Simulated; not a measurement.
**BN(111) slab, H on both faces (150 atoms): geometry optimisation**

The cell holds 150 atoms: 50 B, 50 N and 50 H. Its edges and angles: a = 12.784 Å, b = 12.784 Å, c = 16.820 Å, α = 90.0°, β = 90.0°, γ = 60.0°. It derives from BN (zinc-blende). zinc-blende BN (a = 3.616 A), (111) slab of 4 atomic planes, 5 x 5 surface cells, H on the broken bonds of both faces, 12 A of vacuum; displaced by a Gaussian of 0.02 A; then relaxed. Regions: slab, 100 atoms (50 B and 50 N); hydrogen, 50 atoms (50 H). Vacuum lies along c.

| Item | Value |
| --- | --- |
| method | Kohn-Sham DFT, PBE, PAW (set soft_2), plane waves |
| program | unnamed code |
| settings of one run | cutoff 420 eV, 1×1×1 k-mesh, Gaussian occupations, smearing width 0.025 eV, threads 4, repeats 1×1×1 |
| cost | 4 runs, 79 s in all on 4 threads of Intel Xeon 6975P-C (Granite Rapids), shared host (the runs of this entry) |
| notes | One k-point samples the zone, so gaps and level spacings can miss the band edges. The program’s warnings: xc potential rough in thin density. |
| energy change in the relaxation | -29.16 meV/atom |
| r.m.s. displacement | 0.041 Å |
| largest displacement | 0.1 Å |
| free energy per atom | -185.9538 eV/atom |
| r.m.s. force component | 0.0017 eV/Å |
| spacing of highest filled and lowest empty level | 1.248 eV |
| wall time of the 4 DFT runs | 79 s |

Relaxation lowers the energy by 29.2 meV/atom and moves atoms by 0.041 Å r.m.s.; the r.m.s. force component goes from 1.0 to 0.0017 eV/Å, and the gap from 1.15 to 1.25 eV. By the final cutoffs no bond was broken or made. The r.m.s. move is of the size of the random displacements put into the start (0.035 Å r.m.s. in three dimensions). From the first step to the last the energy fell by 4.373 eV, and the largest move was 0.10 Å (N20, with 1 other atom within 2 % of it). Judged within 0.08 Å, the space group went from P1 to P3m1.

[Hosts, paths, dates, database ids (printed as entryN), source tags and the programs' standing remarks are cut or masked in the printed files.]
